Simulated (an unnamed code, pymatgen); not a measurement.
# What does TeS₂ look like in a diffractometer?

```cif
data_sample
_cell_length_a 3.81263
_cell_length_b 3.81263
_cell_length_c 6.15177
_cell_angle_alpha 90.0000
_cell_angle_beta 90.0000
_cell_angle_gamma 120.0000
_space_group_name_H-M_alt 'P-3m1'
_space_group_IT_number 164
loop_
_space_group_symop_operation_xyz
  'x,y,z'
  '-x,-y,-z'
  '-y,x-y,z'
  'y,-x+y,-z'
  '-x+y,-x,z'
  'x-y,x,-z'
  'y,x,-z'
  '-y,-x,z'
  'x-y,-y,-z'
  '-x+y,y,z'
  '-x,-x+y,-z'
  'x,x-y,z'
loop_
_atom_site_label
_atom_site_type_symbol
_atom_site_fract_x
_atom_site_fract_y
_atom_site_fract_z
_atom_site_occupancy
  Te1 Te 0.000000 0.000000 0.000000 1
  S1 S 0.333333 0.666667 0.25055 1
```

The structure is made up (other elements in a known structure type) and was relaxed with DFT (r2SCAN) in that symmetry; it need not be stable.

Predict the lines for neutrons of λ = 2.0775 Å, 5° to 90° (lines of intensity 0.1 or more), with no thermal factor.

| 2θ (°) | d (Å) | I | hkl |
| --- | --- | --- | --- |
| 19.442 | 6.1518 | 40.6 | 001 |
| 36.673 | 3.3018 | 9.5 | 100 |
| 41.838 | 2.9093 | 100.0 | 011 |
| 54.973 | 2.2506 | 81.1 | 102 |
| 60.870 | 2.0506 | 5.3 | 003 |
| 66.036 | 1.9063 | 54.4 | 110 |
| 69.565 | 1.8209 | 25.6 | 111 |
| 73.211 | 1.7420 | 41.4 | 103 |
| 77.982 | 1.6509 | 2.9 | 200 |
| 81.303 | 1.5945 | 37.0 | 201 |
| 84.973 | 1.5379 | 13.4 | 004 |

The strongest lines are 011 at 41.84°, 102 at 54.97° and 110 at 66.04°. Calculated with pymatgen: kinematic powder neutron diffraction, constant wavelength, bound coherent scattering lengths of natural elements, Lorentz factor 1/(sin² θ cos θ), nuclear scattering alone. In this Laue class inequivalent planes fall at the same angle; a line is named by one strong member, which may differ between radiations.

Run times and hardware (TeS2), all on 4 threads of Arm Neoverse V2, shared host:

| program | run | level | atoms | k-mesh | cutoff | wall time |
| --- | --- | --- | --- | --- | --- | --- |
| pymatgen | neutron powder pattern | – | – | – | – | 1.2 s |
| unnamed code | cell relaxation | r2SCAN | 3 | 8×8×5 | 500 eV | 9.7 s |

[Logs are printed without paths, hosts, clocks, repeated set-up lines and the standing remarks that a program may print on its own settings, such as how far it seeks lower states.]

[A formula made up here can match a known compound.]
